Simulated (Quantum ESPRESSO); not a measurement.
# BP(110), H on both faces: a series in the number of layers, part 6 of 11

Aim: how the results for BP(110), H on both faces change with the number of layers.

Quantum ESPRESSO 7.5; plane-wave DFT, PBE, GBRV ultrasoft pseudopotentials.

So far. Step 4 (Relaxation with pw.x, 3 layers): The relaxation lowers the energy by 9 meV an atom. Step 8 (Potential by pp.x, 3 layers): The slope in the vacuum is 0.100 eV/Å for an applied 0.10 V/Å, as it should be.

### 10. Band structure, 3 layers

Bands along a path place the edges.

m0.bands.in

```
&control
  prefix = 'm0.bands'
  outdir = './out'
  pseudo_dir = './pseudo'
  calculation = 'bands'
  tefield = .true.
  dipfield = .true.
/
&system
  ibrav = 0
  nat = 10
  ntyp = 3
  ecutwfc = 40
  ecutrho = 200
  occupations = 'smearing'
  smearing = 'fd'
  degauss = 0.002
  edir = 3
  emaxpos = 0.97
  eopreg = 0.04
  eamp = 0.0
  nbnd = 20
/
&electrons
  conv_thr = 1e-07
  mixing_beta = 0.4
  electron_maxstep = 120
  mixing_mode = 'local-TF'
/
ATOMIC_SPECIES
  H   1.0080  h_pbe_v1.4.uspp.F.UPF
  B   10.8100  b_pbe_v1.4.uspp.F.UPF
  P   30.9738  p_pbe_v1.5.uspp.F.UPF
CELL_PARAMETERS angstrom
  4.54541306200000 0.00000000000000 0.00000000000000
  0.00000000000000 3.21512276000000 0.00000000000000
  0.00000000000000 0.00000000000000 21.53769084318572
ATOMIC_POSITIONS crystal
  H   0.425649178200 0.500000000000 0.374279953700
  H   0.854151379900 0.000000000000 0.378549645100
  B   0.002024960100 0.000000000000 0.425274286100
  P   0.243096123200 0.500000000000 0.427887210700
  B   0.505225108000 0.500000000000 0.500000000000
  P   0.753301086600 0.000000000000 0.500000000000
  B   0.002024960100 0.000000000000 0.574725713900
  P   0.243096123200 0.500000000000 0.572112789300
  H   0.854151379900 0.000000000000 0.621450354900
  H   0.425649178200 0.500000000000 0.625720046300
K_POINTS crystal_b
5
  0.0000000000 0.0000000000 0.0000000000 10
  0.5000000000 0.0000000000 0.0000000000 10
  0.5000000000 0.5000000000 0.0000000000 10
  0.0000000000 0.5000000000 0.0000000000 10
  0.0000000000 0.0000000000 0.0000000000 1
```

On the command line:

```sh
cp -r out/m0.f0.save out/m0.bands.save
cp out/m0.f0.xml out/m0.bands.xml
OMP_NUM_THREADS=1 mpirun -n 4 pw.x -nk 4 -in m0.bands.in > m0.bands.out
```

The program printed:

```text
[banner, memory and clock lines left out]
Program PWSCF v.7.5 starts

          URL

     Presently no symmetry can be used with electric field

     Atomic positions and unit cell read from directory:
     ./out/m0.bands.save/

     G-vector sticks info

     bravais-lattice index     =            0
     lattice parameter (alat)  =       8.5896  a.u.
     unit-cell volume          =    2124.0594 (a.u.)^3
     number of atoms/cell      =           10
     number of atomic types    =            3
     number of electrons       =        28.00
     number of Kohn-Sham states=           20
     kinetic-energy cutoff     =      40.0000  Ry
     charge density cutoff     =     200.0000  Ry
     Exchange-correlation=  SLA  PW   PBX  PBC
                           (   1   4   3   4   0   0   0)

     celldm(1)=   8.589586  celldm(2)=   0.000000  celldm(3)=   0.000000
     celldm(4)=   0.000000  celldm(5)=   0.000000  celldm(6)=   0.000000

     crystal axes: (cart. coord. in units of alat)
               a(1) = (   1.000000   0.000000   0.000000 )
               a(2) = (   0.000000   0.707333   0.000000 )
               a(3) = (   0.000000   0.000000   4.738335 )

     reciprocal axes: (cart. coord. in units 2 pi/alat)
               b(1) = (  1.000000  0.000000  0.000000 )
               b(2) = (  0.000000  1.413760  0.000000 )
               b(3) = (  0.000000  0.000000  0.211045 )

     PseudoPot. # 1 for H  read from file:
     ./pseudo/h_pbe_v1.4.uspp.F.UPF
     Pseudo is Ultrasoft, Zval =  1.0
     Generated by new atomic code, or converted to UPF format
     Using radial grid of  615 points,  2 beta functions with:
                l(1) =   0
                l(2) =   0
     Q(r) pseudized with  8 coefficients,  rinner =    0.700

     PseudoPot. # 2 for B  read from file:
     ./pseudo/b_pbe_v1.4.uspp.F.UPF
     Pseudo is Ultrasoft + core correction, Zval =  3.0
     Generated by new atomic code, or converted to UPF format
     Using radial grid of  781 points,  4 beta functions with:
                l(1) =   0
                l(2) =   0
                l(3) =   1
                l(4) =   1
     Q(r) pseudized with  8 coefficients,  rinner =    1.100   1.100   1.100

     PseudoPot. # 3 for P  read from file:
     ./pseudo/p_pbe_v1.5.uspp.F.UPF
     Pseudo is Ultrasoft + core correction, Zval =  5.0
     Generated by new atomic code, or converted to UPF format
     Using radial grid of  903 points,  6 beta functions with:
                l(1) =   0
                l(2) =   0
                l(3) =   1
                l(4) =   1
                l(5) =   2
                l(6) =   2
     Q(r) pseudized with  8 coefficients,  rinner =    1.300   1.300   1.300
                                                       1.300   1.300

     atomic species   valence    mass     pseudopotential
     H                 1.00     1.00800     H ( 1.00)
     B                 3.00    10.81000     B ( 1.00)
     P                 5.00    30.97380     P ( 1.00)

     No symmetry found

   Cartesian axes

     site n.     atom                  positions (alat units)
         1        H      tau(   1) = (   0.4256492   0.3536667   1.7734639  )
         2        H      tau(   2) = (   0.8541514   0.0000000   1.7936951  )
         3        B      tau(   3) = (   0.0020250   0.0000000   2.0150921  )
         4        P      tau(   4) = (   0.2430961   0.3536667   2.0274730  )
         5        B      tau(   5) = (   0.5052251   0.3536667   2.3691676  )
         6        P      tau(   6) = (   0.7533011   0.0000000   2.3691676  )
         7        B      tau(   7) = (   0.0020250   0.0000000   2.7232431  )
         8        P      tau(   8) = (   0.2430961   0.3536667   2.7108622  )
         9        H      tau(   9) = (   0.8541514   0.0000000   2.9446401  )
        10        H      tau(  10) = (   0.4256492   0.3536667   2.9648713  )

     number of k points=    41  Fermi-Dirac smearing, width (Ry)=  0.0020
                       cart. coord. in units 2pi/alat
        k(    1) = (   0.0000000   0.0000000   0.0000000), wk =   0.0487805
        k(    2) = (   0.0500000   0.0000000   0.0000000), wk =   0.0487805
        k(    3) = (   0.1000000   0.0000000   0.0000000), wk =   0.0487805
        k(    4) = (   0.1500000   0.0000000   0.0000000), wk =   0.0487805
        k(    5) = (   0.2000000   0.0000000   0.0000000), wk =   0.0487805
        k(    6) = (   0.2500000   0.0000000   0.0000000), wk =   0.0487805
        k(    7) = (   0.3000000   0.0000000   0.0000000), wk =   0.0487805
        k(    8) = (   0.3500000   0.0000000   0.0000000), wk =   0.0487805
        k(    9) = (   0.4000000   0.0000000   0.0000000), wk =   0.0487805
        k(   10) = (   0.4500000   0.0000000   0.0000000), wk =   0.0487805
        k(   11) = (   0.5000000   0.0000000   0.0000000), wk =   0.0487805
        k(   12) = (   0.5000000   0.0706880   0.0000000), wk =   0.0487805
        k(   13) = (   0.5000000   0.1413760   0.0000000), wk =   0.0487805
        k(   14) = (   0.5000000   0.2120641   0.0000000), wk =   0.0487805
        k(   15) = (   0.5000000   0.2827521   0.0000000), wk =   0.0487805
        k(   16) = (   0.5000000   0.3534401   0.0000000), wk =   0.0487805
        k(   17) = (   0.5000000   0.4241281   0.0000000), wk =   0.0487805
        k(   18) = (   0.5000000   0.4948161   0.0000000), wk =   0.0487805
        k(   19) = (   0.5000000   0.5655041   0.0000000), wk =   0.0487805
        k(   20) = (   0.5000000   0.6361922   0.0000000), wk =   0.0487805
        k(   21) = (   0.5000000   0.7068802   0.0000000), wk =   0.0487805
        k(   22) = (   0.4500000   0.7068802   0.0000000), wk =   0.0487805
        k(   23) = (   0.4000000   0.7068802   0.0000000), wk =   0.0487805
        k(   24) = (   0.3500000   0.7068802   0.0000000), wk =   0.0487805
        k(   25) = (   0.3000000   0.7068802   0.0000000), wk =   0.0487805
        k(   26) = (   0.2500000   0.7068802   0.0000000), wk =   0.0487805
        k(   27) = (   0.2000000   0.7068802   0.0000000), wk =   0.0487805
        k(   28) = (   0.1500000   0.7068802   0.0000000), wk =   0.0487805
        k(   29) = (   0.1000000   0.7068802   0.0000000), wk =   0.0487805
        k(   30) = (   0.0500000   0.7068802   0.0000000), wk =   0.0487805
        k(   31) = (   0.0000000   0.7068802   0.0000000), wk =   0.0487805
        k(   32) = (   0.0000000   0.6361922   0.0000000), wk =   0.0487805
        k(   33) = (   0.0000000   0.5655041   0.0000000), wk =   0.0487805
        k(   34) = (   0.0000000   0.4948161   0.0000000), wk =   0.0487805
        k(   35) = (   0.0000000   0.4241281   0.0000000), wk =   0.0487805
[...]
-14.7833 -14.0237 -13.6293  -9.6073  -8.8405  -7.5875  -5.8900  -4.4883
    -4.1643  -3.5866  -3.2520  -3.1137  -2.8608  -2.6945   1.3819   2.1661
     2.8382   3.3483   3.4497   3.9522

          k = 0.5000 0.0000 0.0000 (  9042 PWs)   bands (ev):

   -14.6902 -14.1366 -13.6200  -9.6387  -8.8068  -7.6357  -5.8626  -4.5185
    -3.9251  -3.4524  -3.4476  -3.2664  -2.8578  -2.6549   1.4089   2.1367
     2.8321   3.4771   3.5315   3.9143

          k = 0.5000 0.0707 0.0000 (  9008 PWs)   bands (ev):

   -14.6634 -14.1090 -13.5941  -9.6175  -8.7863  -7.6243  -5.8463  -4.5079
    -4.1339  -3.9041  -3.2498  -3.1681  -3.0423  -2.6980   1.5661   2.3051
     3.0542   3.5116   3.5961   3.9477

          k = 0.5000 0.1414 0.0000 (  9032 PWs)   bands (ev):

   -14.5834 -14.0266 -13.5168  -9.5554  -8.7261  -7.5951  -5.7987  -4.6649
    -4.4857  -4.4789  -3.5059  -3.2287  -3.0452  -2.8281   1.9295   2.7210
     3.4554   3.6747   3.7746   3.9858

          k = 0.5000 0.2121 0.0000 (  9030 PWs)   bands (ev):

   -14.4518 -13.8910 -13.3901  -9.4566  -8.6315  -7.5658  -5.7242  -5.3543
    -5.1048  -4.5359  -4.0214  -3.2296  -3.0421  -3.0334   2.2824   3.1781
     3.5497   3.5755   3.9425   4.1780

          k = 0.5000 0.2828 0.0000 (  9050 PWs)   bands (ev):

   -14.2720 -13.7048 -13.2173  -9.3301  -8.5150  -7.5817  -6.0832  -5.6927
    -5.6312  -4.9773  -4.1639  -3.3295  -3.2562  -3.1054   2.4772   3.3887
     3.4490   3.6410   3.9731   4.2664

          k = 0.5000 0.3534 0.0000 (  9036 PWs)   bands (ev):

   -14.0495 -13.4729 -13.0041  -9.1925  -8.4127  -7.7261  -6.7814  -6.1032
    -5.5892  -5.5245  -4.0983  -3.6668  -3.3185  -3.2428   2.5095   3.2787
     3.5340   3.6917   4.2440   4.3291

          k = 0.5000 0.4241 0.0000 (  9078 PWs)   bands (ev):

   -13.7938 -13.2042 -12.7604  -9.0742  -8.4512  -8.0180  -7.3391  -6.2491
    -6.1114  -5.4609  -4.0522  -3.9638  -3.4693  -3.3801   2.5055   3.1576
     3.7015   3.7312   4.0695   4.5672

          k = 0.5000 0.4948 0.0000 (  9086 PWs)   bands (ev):

   -13.5216 -12.9143 -12.5028  -9.0199  -8.7752  -8.4296  -7.5235  -6.4794
    -6.2136  -5.4679  -4.3217  -3.8904  -3.6957  -3.4982   2.5571   3.1188
     3.5209   3.9514   3.9604   4.4796

          k = 0.5000 0.5655 0.0000 (  9110 PWs)   bands (ev):

   -13.2623 -12.6327 -12.2596  -9.1741  -9.0604  -8.9076  -7.4525  -6.6278
    -6.1118  -5.6111  -4.4875  -3.9182  -3.8093  -3.6181   2.6759   3.1781
     3.2883   3.7867   4.1571   4.6022

          k = 0.5000 0.6362 0.0000 (  9120 PWs)   bands (ev):

   -13.0641 -12.4124 -12.0758  -9.4644  -9.2832  -9.1534  -7.3559  -6.5827
    -6.0178  -5.8476  -4.5383  -4.0839  -3.7554  -3.7125   2.8192   3.1298
     3.3079   3.6308   4.1658   4.4624

          k = 0.5000 0.7069 0.0000 (  9120 PWs)   bands (ev):

   -12.9876 -12.3256 -12.0054  -9.5641  -9.4341  -9.2013  -7.3158  -6.5043
    -5.9915  -5.9800  -4.5452  -4.1460  -3.7489  -3.7366   2.8908   3.0749
     3.3954   3.5718   4.0503   4.5008

          k = 0.4500 0.7069 0.0000 (  9124 PWs)   bands (ev):

   -12.9979 -12.3415 -12.0100  -9.5288  -9.4070  -9.2116  -7.3138  -6.4873
    -5.9845  -5.9652  -4.5445  -4.1597  -3.7595  -3.7401   2.7312   3.0963
     3.2262   3.5664   4.1135   4.6460

          k = 0.4000 0.7069 0.0000 (  9108 PWs)   bands (ev):

   -13.0272 -12.3858 -12.0233  -9.4270  -9.3286  -9.2407  -7.3063  -6.4379
    -5.9967  -5.8888  -4.5419  -4.2032  -3.7946  -3.7500   2.4084   2.9078
     3.1565   3.5185   4.1436   4.6363

          k = 0.3500 0.7069 0.0000 (  9112 PWs)   bands (ev):

   -13.0711 -12.4506 -12.0437  -9.2841  -9.2697  -9.2075  -7.2884  -6.3611
    -6.0119  -5.7695  -4.5360  -4.2830  -3.8622  -3.7652   2.0796   2.6054
     3.2356   3.3420   4.1099   4.4257

          k = 0.3000 0.7069 0.0000 (  9104 PWs)   bands (ev):

   -13.1238 -12.5257 -12.0689  -9.3361  -9.0715  -9.0573  -7.2519  -6.2644
    -6.0236  -5.6178  -4.5245  -4.4070  -3.9723  -3.7839   1.8039   2.3755
     3.0139   3.2472   3.9956   4.0518

          k = 0.2500 0.7069 0.0000 (  9100 PWs)   bands (ev):

   -13.1790 -12.6022 -12.0963  -9.3904  -8.8956  -8.8493  -7.1855  -6.1580
    -6.0230  -5.4465  -4.5811  -4.5053  -4.1314  -3.8038   1.6037   2.2408
     2.6196   2.9945   3.9128   3.9884

          k = 0.2000 0.7069 0.0000 (  9086 PWs)   bands (ev):

   -13.2313 -12.6729 -12.1231  -9.4418  -8.7423  -8.6218  -7.0759  -6.0532
    -5.9999  -5.2707  -4.8055  -4.4776  -4.3385  -3.8227   1.4826   2.2066
     2.2313   2.5980   3.9313   4.0627

          k = 0.1500 0.7069 0.0000 (  9066 PWs)   bands (ev):

   -13.2763 -12.7325 -12.1468  -9.4859  -8.6154  -8.4100  -6.9135  -5.9610
    -5.9435  -5.1070  -5.0727  -4.5835  -4.4434  -3.8386   1.4301   1.8899
     2.2295   2.2635   3.8887   4.2744

          k = 0.1000 0.7069 0.0000 (  9074 PWs)   bands (ev):

   -13.3107 -12.7773 -12.1653  -9.5195  -8.5252  -8.2365  -6.6996  -5.8901
    -5.8453  -5.3673  -4.9728  -4.8462  -4.4085  -3.8501   1.4242   1.6234
     1.9419   2.3861   3.8654   4.4129

          k = 0.0500 0.7069 0.0000 (  9096 PWs)   bands (ev):

   -13.3322 -12.8051 -12.1770  -9.5405  -8.4731  -8.1225  -6.4585  -5.8459
    -5.7117  -5.6578  -5.0922  -4.8844  -4.3818  -3.8567   1.4374   1.4536
     1.7596   2.5239   3.8599   4.1196

          k = 0.0000 0.7069 0.0000 (  9080 PWs)   bands (ev):

   -13.3396 -12.8145 -12.1810  -9.5477  -8.4562  -8.0827  -6.3078  -5.8310
    -5.8250  -5.6208  -5.2229  -4.8535  -4.3717  -3.8589   1.3951   1.4452
     1.6972   2.5898   3.8610   4.0007

          k = 0.0000 0.6362 0.0000 (  9068 PWs)   bands (ev):

   -13.6087 -12.5475 -12.2663  -9.4371  -8.7118  -7.7864  -6.3857  -6.0554
    -5.8440  -5.3280  -5.1446  -4.8864  -4.4930  -3.7225   1.3497   1.4305
     1.8978   2.6174   3.7735   3.9293

          k = 0.0000 0.5655 0.0000 (  9066 PWs)   bands (ev):

   -14.0178 -12.4818 -12.1608  -9.1538  -9.0093  -7.4065  -6.5330  -6.2547
    -5.8730  -5.0566  -4.9955  -4.8274  -4.6771  -3.4799   1.3822   1.3827
     2.3201   2.7270   3.4741   3.9479

          k = 0.0000 0.4948 0.0000 (  9088 PWs)   bands (ev):

   -14.4122 -12.7558 -11.8520  -9.1938  -8.7941  -7.2387  -6.6352  -6.2278
    -5.8977  -5.1585  -4.8299  -4.8153  -4.3820  -3.2415   1.3139   1.5576
     2.8575   2.9415   3.1378   3.8569

          k = 0.0000 0.4241 0.0000 (  9118 PWs)   bands (ev):

   -14.7683 -13.0375 -11.6867  -9.2486  -8.4504  -7.2912  -6.6855  -5.9624
    -5.9224  -5.2728  -4.9124  -4.5151  -3.9415  -3.0360   1.2673   1.8609
     2.7441   3.2625   3.3796   3.7344

          k = 0.0000 0.3534 0.0000 (  9108 PWs)   bands (ev):

   -15.0773 -13.2986 -11.6636  -9.2296  -8.1925  -7.4132  -6.5672  -6.0004
    -5.7232  -5.2811  -4.8967  -4.0545  -3.5449  -2.8729   1.2889   2.2441
     2.4584   3.0576   3.7463   3.9596

          k = 0.0000 0.2828 0.0000 (  9094 PWs)   bands (ev):

   -15.3344 -13.5241 -11.7258  -9.2156  -8.0436  -7.5529  -6.2284  -6.1294
    -5.5878  -5.3253  -4.6015  -3.4672  -3.2173  -2.7527   1.3894   2.2593
     2.5508   2.8936   3.4874   3.9203

          k = 0.0000 0.2121 0.0000 (  9078 PWs)   bands (ev):

   -15.5366 -13.7054 -11.8158  -9.2325  -7.9794  -7.6814  -6.2588  -5.7291
    -5.5247  -5.4071  -4.1112  -3.0098  -2.7889  -2.6706   1.4883   2.2403
     2.4778   2.9440   3.0109   3.3360

          k = 0.0000 0.1414 0.0000 (  9083 PWs)   bands (ev):

   -15.6822 -13.8375 -11.8975  -9.2645  -7.9614  -7.7813  -6.3614  -5.5032
    -5.4800  -5.1766  -3.5788  -2.8530  -2.6198  -2.1720   1.4456   2.0924
     2.3378   2.5002   3.0368   3.1300

          k = 0.0000 0.0707 0.0000 (  9071 PWs)   bands (ev):

   -15.7699 -13.9178 -11.9524  -9.2917  -7.9609  -7.8440  -6.4259  -5.5277
    -5.4951  -4.7243  -3.1486  -2.7732  -2.5941  -1.6899   1.1761   1.6485
     2.2447   2.8941   2.9009   3.0238

          k = 0.0000 0.0000 0.0000 (  9057 PWs)   bands (ev):

   -15.7992 -13.9447 -11.9715  -9.3020  -7.9623  -7.8652  -6.4478  -5.5443
    -5.4936  -4.5421  -2.9770  -2.7488  -2.5876  -1.5005   0.9742   1.5747
     2.2116   2.7188   2.9672   3.0535

     XML data file, pseudopotentials, collected wavefunctions

                                        0.00s GPU  (    1101 calls)
[key lines of the parts left out:]
Dipole field          0.0000 Ry au,
```

Elapsed: 54 s, on 4 MPI ranks of Arm Neoverse V2, shared host; peak memory 0.41 GiB; 3.6 min of CPU time.

Read from the output:

| Quantity | Value |
| --- | --- |
| dipole along the normal | 0 e·Å |
| valence top, on the run's zero | -1.500 eV |
| conduction bottom, on the run's zero | 0.9742 eV |
| gap by band count | 2.475 eV |

Band numbers count within the set of bands kept for display. The electronic bands at the labelled points (eV, zero at the highest filled level of the SCF mesh; v1 is the highest filled band, c1 the lowest empty one):

```csv
point,v4,v3,v2,v1,c1,c2,c3,c4
Γ,-1.48,-1.25,-1.09,0.00,2.47,3.08,3.71,4.22
halfway,-1.54,-1.42,-1.01,-0.68,2.59,3.60,4.29,4.33
X,-1.95,-1.77,-1.36,-1.15,2.91,3.64,4.33,4.98
halfway,-2.60,-2.17,-1.82,-1.74,4.01,4.78,5.03,5.19
S,-3.04,-2.65,-2.25,-2.24,4.39,4.58,4.90,5.07
halfway,-3.08,-3.00,-2.63,-2.30,3.10,3.74,4.12,4.50
Y,-3.72,-3.35,-2.87,-2.36,2.90,2.95,3.20,4.09
halfway,-3.40,-2.55,-2.04,-1.37,2.79,3.74,3.96,4.56
Γ,-1.48,-1.25,-1.09,0.00,2.47,3.08,3.71,4.22
```

Along this path the valence top lies at Γ and the conduction bottom at Γ.

(Part 6 of 11 ends here.)

[Logs are printed without paths, hosts, clocks, repeated set-up lines and the standing remarks that a program may print on its own settings, such as how far it seeks lower states.]

[Hosts, paths, dates, database ids (printed as entryN), source tags and the programs' standing remarks are cut or masked in the printed files.]

[Maps of the electrostatic potential energy from the unnamed code leave out the sawtooth potential of an applied field or a dipole correction, so their vacuum need not be flat; planar profiles and work functions include it.]
